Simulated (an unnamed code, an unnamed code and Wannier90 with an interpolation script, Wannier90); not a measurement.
# Sb (buckled honeycomb monolayer): what limits a Wannier interpolation of GW, part 2 of 3

How do the Wannier model and the GW settings move the interpolated bands of Sb (buckled honeycomb monolayer)?

Wannier90 4.0.3; maximally localised Wannier functions from the overlaps of LDA states (plane waves, PAW). Known limits of the many-body steps: not at the basis limit; no spin-orbit coupling.

So far. Step 3 (Wannier model on 12×12×1, by Wannier90): Near the gap the model misses directly solved bands by 1.3 meV r.m.s. and by 9 meV at most in the window tested. This tests the starting bands, not the corrections carried with them.

## Step 4: Wannier model on 12×12×1, by the program's own minimiser

This step: maximally localised Wannier functions, LDA, plane waves, PAW.

Contents of input.yaml:

```yaml
crystal:
  lattice:
    - [4.0191575141, 0.0, 0.0]
    - [-2.0095787571, 3.480692509, 0.0]
    - [0.0, 0.0, 26.4]
  atoms:
    - { symbol: Sb, position: [0.3333333333, 0.6666666667, 0.4693529811] }
    - { symbol: Sb, position: [0.6666666667, 0.3333333333, 0.5306470189] }
  periodic: [true, true, false]
kpoints:
  mp_grid: { grid: [6, 6, 1] }
hamiltonian:
  xc: lda
scf:
  occupations: { method: fixed }
  n_extra_bands: 181
output:
  wannier:
    kmesh: [12, 12, 1]
    projections: [{ species: Sb, l: s, shell: 5 }, { species: Sb, l: p, shell: 5 }]
    minimise: true
    write_hr: true
    seedname: w
    conv_tol: 1.0e-06
    max_iter: 20000
    stability_check: false
    disentanglement:
      window: [-16.9, 0.87]
      frozen_window: [-16.9, -2.13]
      conv_tol: 1.0e-08
```

Started as:

```sh
dft run input.yaml --threads 12 --pin off --max-ram 22118MiB --backend cpu --events-out ev --progress --plain --runs-dir out
```

Numbers of over 12 decimals in the logs are rounded to 6 here.

Output:

```text
scf.n_extra_bands = 181 over 15 filled bands (N_el = 30.0): the run solves 196 bands
Engine: dft, aarch64-unknown-linux-gnu
Pseudopotentials: kind: paw
Pseudopotential: Sb, paw, valence charge 15, recommended cutoff 420 eV (normal), Sb.paw
Functional definition: SPW92
  exchange = slater_x
  correlation = pw_c
Crystal: 2 atoms, lattice volume = 369.322 Å³
Basis set: ecut = 420 eV, 7277 PW (Γ)
Bands: 196, of which v1, the nominal top of the filled ones, is band 15 counted from 1 (14 counted from 0)
Symmetry: 12 space group operations
Space group: P-3m1 (ITA 164), of the structure as read, at distance tolerance 7.2e-5 Å
k-points: 7 of 36
Non-local potential: Sb, projectors of the file, l = 0: 2, l = 1: 2, l = 2: 2, l = 3: 2
PAW form: soft (Blöchl's): semilocal exchange-correlation on the pseudo side does not see the compensation charge
PAW frozen core: Sb, regenerated for the run's functional, and the local potential with it (the file was generated under x = pbe(κ = 0.804, μ = 0.219515), c = pbe(β = 0.066725))
PAW one-centre angular grid: Sb, 590 points (default); XC on 64 Gauss nodes
Initial density: superposition of atomic densities (neutral atoms: chi_scale 0, normalization atom), corrected by the library's trained network
Initial wavefunctions: pseudopotential atomic-orbital guess
Functional: x = slater, c = lda
SCF iter   1: F=—  HF=-12671.146587 eV  |F-HF|=—  |Δ(HF+E_count)|=         —  Δρ=2.61e-3  dr2=1.66e-2  ethr=1.77e-3  ⟨swp⟩=4.4  Hψ=4794  notcnv=0  defer=1227
preconditioner: auto → none  [insulator: Δε(μ)=1.178 eV  Ē_g=30.060 eV  n_scr=14 (ndim 8)  ℏωp=6.1 eV  f_vac=0.773  ε∞_Penn≈1.0]
[...]
E_band       = -764.321648
  E_kinetic    = 416.724012
  E_local      = -35338.415919  (includes V_loc(G=0)·N_el)
  E_nonlocal   = 732.888034
  E_hartree    = 17304.431371
  E_xc         = -275.031048
  E_vxc        = -193.717083  (∫ρ·V_xc dr)
  E_paw        = -8853.254350  (= ΣΔE_a)
  E_vpaw       = -990.663056  (= ΣTr[D̂ρ^β])
  E_aug_tail   = -0.000004  (compensation charges beyond the density's cutoff)
  E_ewald      = 13340.399345
  E_core_change = 1.117647  (= ΣΔE_core)
  E_smearing   = -0.000000  (= −TS)
  E_closure    = 0.000000  (closes the sum)
  Σ components = -12671.140911   (vs F -12671.140911, Δ=0.00e0)
--- Band table (eV; the first three rows and the last of 7) ---
  k-point 0: bands = [... 11 lower, -11.4940, -5.7760, -4.9531, -4.9531, -3.2903, -2.0951, -2.0951, -0.6197, ... 177 higher]
  k-point 1: bands = [... 11 lower, -11.4771, -6.9191, -5.6414, -5.5549, -3.2069, -1.5751, -1.5442, -0.2586, ... 177 higher]
  k-point 2: bands = [... 11 lower, -12.0179, -8.2707, -6.3425, -5.9122, -3.8155, -1.9393, -1.2950, 0.4713, ... 177 higher]
  k-point 6: bands = [... 11 lower, -13.7069, -8.8132, -6.9317, -6.9317, -3.6632, -1.3688, -1.3688, 1.6007, ... 177 higher]
  ° read free of the cell's end (the report's vacuum.weakly_bound_levels)
Wannier search: line search 1 of at most 20000: gauge-dependent spread (as the search counts it) 6.9484142 Å², largest recent change 5.5e-1 Å² against conv_tol 1.0e-6 Å², 0 stops escaped
Wannier search: line search 100 of at most 20000: gauge-dependent spread (as the search counts it) 3.6387717 Å², largest recent change 2.8e-3 Å² against conv_tol 1.0e-6 Å², 0 stops escaped
Wannier search: line search 200 of at most 20000: gauge-dependent spread (as the search counts it) 3.5837387 Å², largest recent change 7.9e-5 Å² against conv_tol 1.0e-6 Å², 0 stops escaped
Wannier search: line search 300 of at most 20000: gauge-dependent spread (as the search counts it) 3.5814536 Å², largest recent change 4.0e-6 Å² against conv_tol 1.0e-6 Å², 0 stops escaped
[key lines of the parts left out:]
SCF converged after 6 iterations
Free energy (F): -12671.140911 eV
Fermi energy:    -4.953094 eV
```

Wall time 36 s (12 threads of Arm Neoverse V2, shared host); peak memory 4.1 GiB; 6.9 min of CPU time.

Numbers from this step:

* gauge-invariant spread: 18.33 Å²
* diagonal spread: 0.06572 Å²
* off-diagonal spread: 3.516 Å²
* total spread: 21.92 Å²
* least projectability: 0.7982
* localisation steps: 332
* disentanglement steps: 51
* r.m.s. interpolation error: 9.78e-4 eV
* r.m.s. error near the gap: 0.001341 eV

Near the gap the model misses directly solved bands by 1.3 meV r.m.s. and by 9 meV at most in the window tested. This tests the starting bands, not the corrections carried with them.

Frozen up to 2.82 eV; above it the model need not follow the bands. Electronic bands along the path, in eV, zero at the valence-band top; v1 is the highest filled band, c1 the lowest empty one:

| point | v4 | v3 | v2 | v1 | c1 | c2 | c3 |
| --- | --- | --- | --- | --- | --- | --- | --- |
| Γ | -6.54 | -0.82 | 0.00 | 0.00 | 1.66 | 2.86 | 2.86 |
| halfway | -6.65 | -2.89 | -1.04 | -0.68 | 1.24 | 3.57 | 3.60 |
| M | -8.04 | -3.21 | -1.69 | -1.67 | 1.55 | 2.32 | 3.62 |
| halfway | -8.16 | -3.40 | -2.31 | -1.65 | 1.90 | 2.96 | 3.23 |
| K | -8.75 | -3.86 | -1.98 | -1.98 | 1.29 | 3.58 | 3.58 |
| halfway | -6.77 | -2.91 | -2.03 | -0.65 | 2.11 | 2.75 | 3.87 |
| Γ | -6.54 | -0.82 | 0.00 | 0.00 | 1.66 | 2.86 | 2.86 |

The same for Kohn-Sham, solved directly:

| point | v4 | v3 | v2 | v1 | c1 | c2 | c3 |
| --- | --- | --- | --- | --- | --- | --- | --- |
| Γ | -6.54 | -0.82 | 0.00 | 0.00 | 1.66 | 2.86 | 2.86 |
| M | -8.04 | -3.21 | -1.69 | -1.67 | 1.55 | 2.32 | 3.62 |
| K | -8.75 | -3.86 | -1.98 | -1.98 | 1.29 | 3.58 | 3.58 |
| Γ | -6.54 | -0.82 | 0.00 | 0.00 | 1.66 | 2.86 | 2.86 |

The first set of electronic bands as a text plot (rows in eV, shown from -8.0 to 2.9 only):

```
    2.6 |+++            ++        +          ++++++++++++++++++++
    2.2 |   ++            +++++++++            ++++++++++++  +++
    1.7 |+++  ++++          ++++   +++       ++                 +
    1.3 |         ++++++++++          +++++++
    0.8 |
    0.4 |
   -0.1 |*****                                               ****
   -0.5 | **  ******                                ************
   -1.0 |*****  ********                       *****     **  ****
   -1.4 |           ********   *****         **       ***  **
   -1.9 |     **            ******  *********       **   **
   -2.3 |       **                ******   **         ***
   -2.8 |         **                         *********
   -3.2 |           ****************           ***
   -3.7 |                           ***********
   -4.2 |
   -4.6 |
   -5.1 |
   -5.5 |
   -6.0 |
   -6.4 |*********                                    ***********
   -6.9 |         ****                            ****
   -7.3 |             **                       ***
   -7.8 |               ****                 **
         Γ                   M           K                      Γ
```

## Step 5: Wannier model on 6×6×1, by Wannier90

This step: maximally localised Wannier functions from the overlaps of LDA states (plane waves, PAW).

Contents of w.win:

```
num_iter = 1200
conv_tol = 1.0e-8
conv_window = 5
dis_num_iter = 4000
dis_conv_tol = 1.0e-8
dis_mix_ratio = 0.7
write_hr = true
use_ws_distance = false
num_print_cycles = 50
! dft wannier90 interface
! projections by site (counted from 0) and shell: 0 5S, 1 5S, 0 5P, 1 5P
! states of the run's bands (counted from 1): 1-22
num_bands = 22
num_wann  = 8
dis_win_min = -16.9
dis_win_max = 0.87
dis_froz_min = -16.9
dis_froz_max = -2.13
guiding_centres = true

begin unit_cell_cart
Ang
        4.019157514087464    2.886771076739441e-11                      0.0
      -2.0095787570687316       3.4806925089964227                      0.0
                      0.0                      0.0                     26.4
end unit_cell_cart

begin atoms_frac
Sb        0.3333333333333333       0.6666666666666666             0.4693529811
Sb        0.6666666666666666       0.3333333333333333             0.5306470189
end atoms_frac

mp_grid = 6 6 1

[... the mesh's points ...]
```

Started as:

```sh
OMP_NUM_THREADS=1 mpirun -n 8 wannier90.x w > wannier90.x.log
```

Output:

```text
[banner, memory and clock lines left out]
TEM
                                    ------

                              Lattice Vectors (Ang)
                    a_1     4.019158   0.000000   0.000000
                    a_2    -2.009579   3.480693   0.000000
                    a_3     0.000000   0.000000  26.400000

                   Unit Cell Volume:     369.32152  (Ang^3)

                        Reciprocal-Space Vectors (Ang^-1)
                    b_1     1.563309   0.902577  -0.000000
                    b_2    -0.000000   1.805154   0.000000
                    b_3     0.000000  -0.000000   0.237999

 *----------------------------------------------------------------------------*
 |   Site       Fractional Coordinate          Cartesian Coordinate (Ang)     |
 +----------------------------------------------------------------------------+
 | sb   1   0.33333   0.66667   0.46935   |   -0.00000   2.32046  12.39092    |
 | sb   2   0.66667   0.33333   0.53065   |    2.00958   1.16023  14.00908    |
 *----------------------------------------------------------------------------*
                                ------------
                                K-POINT GRID
                                ------------

             Grid size =  6 x  6 x  1      Total points =   36

 *---------------------------------- MAIN ------------------------------------*
 |  Number of Wannier Functions               :                 8             |
 |  Number of Objective Wannier Functions     :                 8             |
 |  Number of input Bloch states              :                22             |
 |  Output verbosity (1=low, 5=high)          :                 1             |
 |  Timing Level (1=low, 5=high)              :                 1             |
[...]
O_D=      0.0584863 O_OD=      3.6413054 O_TOT=     19.8869644 <-- SPRD
 Delta: O_D=  0.4547800E-06 O_OD= -0.7426479E-06 O_TOT= -0.2878678E-06 <-- DLTA

             <<<     Delta < 1.000E-08  over  5 iterations     >>>
             <<< Wannierisation convergence criteria satisfied >>>

 Final State
[...]
WF centre and spread    4  (  0.000003,  2.408959, 12.326245 )     3.17766304
  WF centre and spread    5  ( -0.000002,  2.888234, 11.937828 )     2.18037002
[...]
WF centre and spread    7  (  2.009577,  1.071733,-12.326245 )     3.17766304
  WF centre and spread    8  (  2.009580,  0.592458,-11.937828 )     2.18037001
  Sum of centres and spreads (  8.038315, 13.922770,  0.000000 )    19.88696234

         Spreads (Ang^2)       Omega I      =    16.187172726
        ================       Omega D      =     0.058483469
                               Omega OD     =     3.641306141
    Final Spread (Ang^2)       Omega Total  =    19.886962336

 Writing checkpoint file w.chk... done

 *---------------------------------------------------------------------------*
 |                               PLOTTING                                    |
 *---------------------------------------------------------------------------*

 All done: wannier90 exiting
```

Numbers from this step:

- gauge-invariant spread: 16.19 Å²
- diagonal spread: 0.05848 Å²
- off-diagonal spread: 3.641 Å²
- total spread: 19.89 Å²
- disentanglement steps: 37
- r.m.s. interpolation error: 0.01733 eV
- r.m.s. error near the gap: 0.02081 eV

Near the gap the model misses directly solved bands by 20.8 meV r.m.s. and by 66 meV at most in the window tested. This tests the starting bands, not the corrections carried with them.

Frozen up to 2.82 eV; above it the model need not follow the bands. Electronic bands along the path, in eV, zero at the valence-band top; v1 is the highest filled band, c1 the lowest empty one:

| point | v4 | v3 | v2 | v1 | c1 | c2 | c3 |
| --- | --- | --- | --- | --- | --- | --- | --- |
| Γ | -6.54 | -0.82 | 0.00 | 0.00 | 1.66 | 2.86 | 2.86 |
| halfway | -6.65 | -2.85 | -1.03 | -0.69 | 1.23 | 3.59 | 3.63 |
| M | -8.04 | -3.21 | -1.69 | -1.67 | 1.55 | 2.32 | 3.62 |
| halfway | -8.15 | -3.43 | -2.28 | -1.65 | 1.90 | 2.98 | 3.25 |
| K | -8.75 | -3.86 | -1.98 | -1.98 | 1.29 | 3.58 | 3.58 |
| halfway | -6.77 | -2.91 | -2.03 | -0.65 | 2.11 | 2.75 | 3.90 |
| Γ | -6.54 | -0.82 | 0.00 | 0.00 | 1.66 | 2.86 | 2.86 |

The same for Kohn-Sham, solved directly:

| point | v4 | v3 | v2 | v1 | c1 | c2 | c3 |
| --- | --- | --- | --- | --- | --- | --- | --- |
| Γ | -6.54 | -0.82 | 0.00 | 0.00 | 1.66 | 2.86 | 2.86 |
| M | -8.04 | -3.21 | -1.69 | -1.67 | 1.55 | 2.32 | 3.62 |
| K | -8.75 | -3.86 | -1.98 | -1.98 | 1.29 | 3.58 | 3.58 |
| Γ | -6.54 | -0.82 | 0.00 | 0.00 | 1.66 | 2.86 | 2.86 |

The first set of electronic bands as a text plot (rows in eV, shown from -8.0 to 2.9 only):

```
    2.6 |+++            ++++      +          ++++++++++++++++++++
    2.2 | ++++              +++++++            ++++++++++++  +++
    1.7 |+    ++++          ++++   +++       ++                 +
    1.3 |         ++++++++++          +++++++
    0.8 |
    0.4 |
   -0.1 |*****                                               ****
   -0.5 | **  ******                                ************
   -1.0 |*****  ********                       *****     **  ****
   -1.4 |           ********   *****         **       ***  **
   -1.9 |     **            ******  *********       **   **
   -2.3 |       **                ******   **     **  ***
   -2.8 |         **                         *****  **
   -3.2 |           ****************           *****
   -3.7 |                           ***********
   -4.2 |
   -4.6 |
   -5.1 |
   -5.5 |
   -6.0 |
   -6.4 |*********                                    ***********
   -6.9 |         ****                            ****
   -7.3 |             **                       ***
   -7.8 |               ****                 **
         Γ                   M           K                      Γ
```

## Step 6: A faulty Wannier input

Edit w.win of step 5 so:

```diff
@@ -17,3 +17,3 @@
 dis_froz_min = -16.9
-dis_froz_max = -2.13
+dis_froz_max = 0.37
 guiding_centres = true
```

Output:

```text
[banner, memory and clock lines left out]
TEM
                                    ------

                              Lattice Vectors (Ang)
                    a_1     4.019158   0.000000   0.000000
                    a_2    -2.009579   3.480693   0.000000
                    a_3     0.000000   0.000000  26.400000

                   Unit Cell Volume:     369.32152  (Ang^3)

                        Reciprocal-Space Vectors (Ang^-1)
                    b_1     1.563309   0.902577  -0.000000
                    b_2    -0.000000   1.805154   0.000000
                    b_3     0.000000  -0.000000   0.237999

 *----------------------------------------------------------------------------*
 |   Site       Fractional Coordinate          Cartesian Coordinate (Ang)     |
 +----------------------------------------------------------------------------+
 | sb   1   0.33333   0.66667   0.46935   |   -0.00000   2.32046  12.39092    |
 | sb   2   0.66667   0.33333   0.53065   |    2.00958   1.16023  14.00908    |
 *----------------------------------------------------------------------------*
                                ------------
                                K-POINT GRID
                                ------------

             Grid size =  6 x  6 x  1      Total points =   36

 *---------------------------------- MAIN ------------------------------------*
 |  Number of Wannier Functions               :                 8             |
 |  Number of Objective Wannier Functions     :                 8             |
 |  Number of input Bloch states              :                22             |
 |  Output verbosity (1=low, 5=high)          :                 1             |
 |  Timing Level (1=low, 5=high)              :                 1             |
[...]
|             1         0.000000    0.000000    0.237999     8.827102        |
 |             2         0.000000    0.000000   -0.237999     8.827102        |
 |             3        -0.000000    0.300859    0.000000     3.682585        |
[...]
|             7        -0.260552   -0.150429    0.000000     3.682585        |
 |             8        -0.260552    0.150429    0.000000     3.682585        |
[...]
|                           b_k Directions (Ang^-1)                          |
 |                           -----------------------                          |
 |            No.           x           y           z                         |
 |            ---        --------------------------------                     |
 |             1         0.000000    0.000000    0.237999                     |
 |             2        -0.000000    0.300859    0.000000                     |
 |             3         0.260552    0.150429    0.000000                     |
 |             4         0.260552   -0.150429    0.000000                     |
[...]
Starting a new Wannier90 calculation ...

 Reading overlaps from w.mmn    : dft wannier90 interface

 Reading projections from w.amn : dft wannier90 interface

 *------------------------------- DISENTANGLE --------------------------------*
 +----------------------------------------------------------------------------+
 |                              Energy  Windows                               |
 |                              ---------------                               |
 |                   Outer:  -16.90000  to    0.87000  (eV)                   |
 |                   Inner:  -16.90000  to    0.37000  (eV)                   |
 +----------------------------------------------------------------------------+
 ERROR AT K-POINT    1 THERE ARE 10 BANDS INSIDE THE INNER WINDOW AND ONLY 8 TARGET BANDS
BANDS: (eV) -16.75282  -11.49399   -5.77596   -4.95309   -4.95309   -3.29033   -2.09509   -2.09509   -0.61966   -0.26480
   0.61737    0.81878
 Exiting.......
 dis_windows: More states in the frozen window than target WFs
 (rank: 0)
```

The run stopped with an error.

The program's words: ERROR AT K-POINT    1 THERE ARE 10 BANDS INSIDE THE INNER WINDOW AND ONLY 8 TARGET BANDS dis_windows: More states in the frozen window than target WFs thus causing the job to be terminated. The first process to do so was:

The fault put into this input: a frozen window with more states than functions.

## Step 7: G0W0: 6×6×1 mesh, 600 empty bands, screening to 80 eV

G0W0 replaces the xc potential by the self-energy, built once from these orbitals. Only a window of levels is corrected, while the sums run over the empty bands that the input names.

This step: G0W0 on LDA, plane waves, PAW.

input.yaml, the sections that differ from step 4:

```yaml
scf:
  occupations: { method: fixed }
gw:
  n_empty_bands: 600
  ecut_chi: 80.0
  qp_bands: [v5, c3]
  screening: { model: contour_deformation }
# crystal, kpoints, hamiltonian: as in step 4
# output: removed
```

Started as:

```sh
dft run input.yaml --threads 12 --pin off --max-ram 22118MiB --backend cpu --events-out ev --progress --plain --runs-dir out
```

Output:

```text
[...]
Crystal: 2 atoms, lattice volume = 369.322 Å³
Basis set: ecut = 420 eV, 7277 PW (Γ)
Bands: 19, of which v1, the nominal top of the filled ones, is band 15 counted from 1 (14 counted from 0)
Symmetry: 12 space group operations
[...]
k-points: 7 of 36
[...]
1    11    -16.4363   -20.1208     5.7714   -14.2917  0.5914   -16.4940   -16.4938  root ?
[...]
6    15     -6.9316   -14.3878     1.4141   -12.5892  0.6768    -7.3254    -7.3162  root
     6    16     -3.6632    -7.0179    -3.1134   -10.5856  0.7260    -3.2010    -3.2089  root
     6    17     -1.3688    -7.0711    -3.8882   -11.4681  0.6774    -0.8736    -0.8600  root
     6    18     -1.3688    -7.0711    -3.8882   -11.4681  0.6774    -0.8736    -0.8600  root
[key lines of the parts left out:]
SCF converged after 6 iterations
Free energy (F): -12671.140911 eV
Fermi energy:    -4.953077 eV
```

The job ended after 2.6 min (12 threads; peak memory 6.3 GiB; 29 min of CPU time).

The G0W0 gap on the mesh is 1.866 eV.

(Continued in part 3 of 3.)

[Paths, hosts, dates, memory and timing lines, banners, echoed tables and standing remarks are left out of the program output.]

[Logs are printed without paths, hosts, clocks, repeated set-up lines and the standing remarks that a program may print on its own settings, such as how far it seeks lower states.]

[Runs of the session that timed out or met a known fault of the program may be left out.]

[Hosts, paths, dates, database ids (printed as entryN), source tags and the programs' standing remarks are cut or masked in the printed files.]
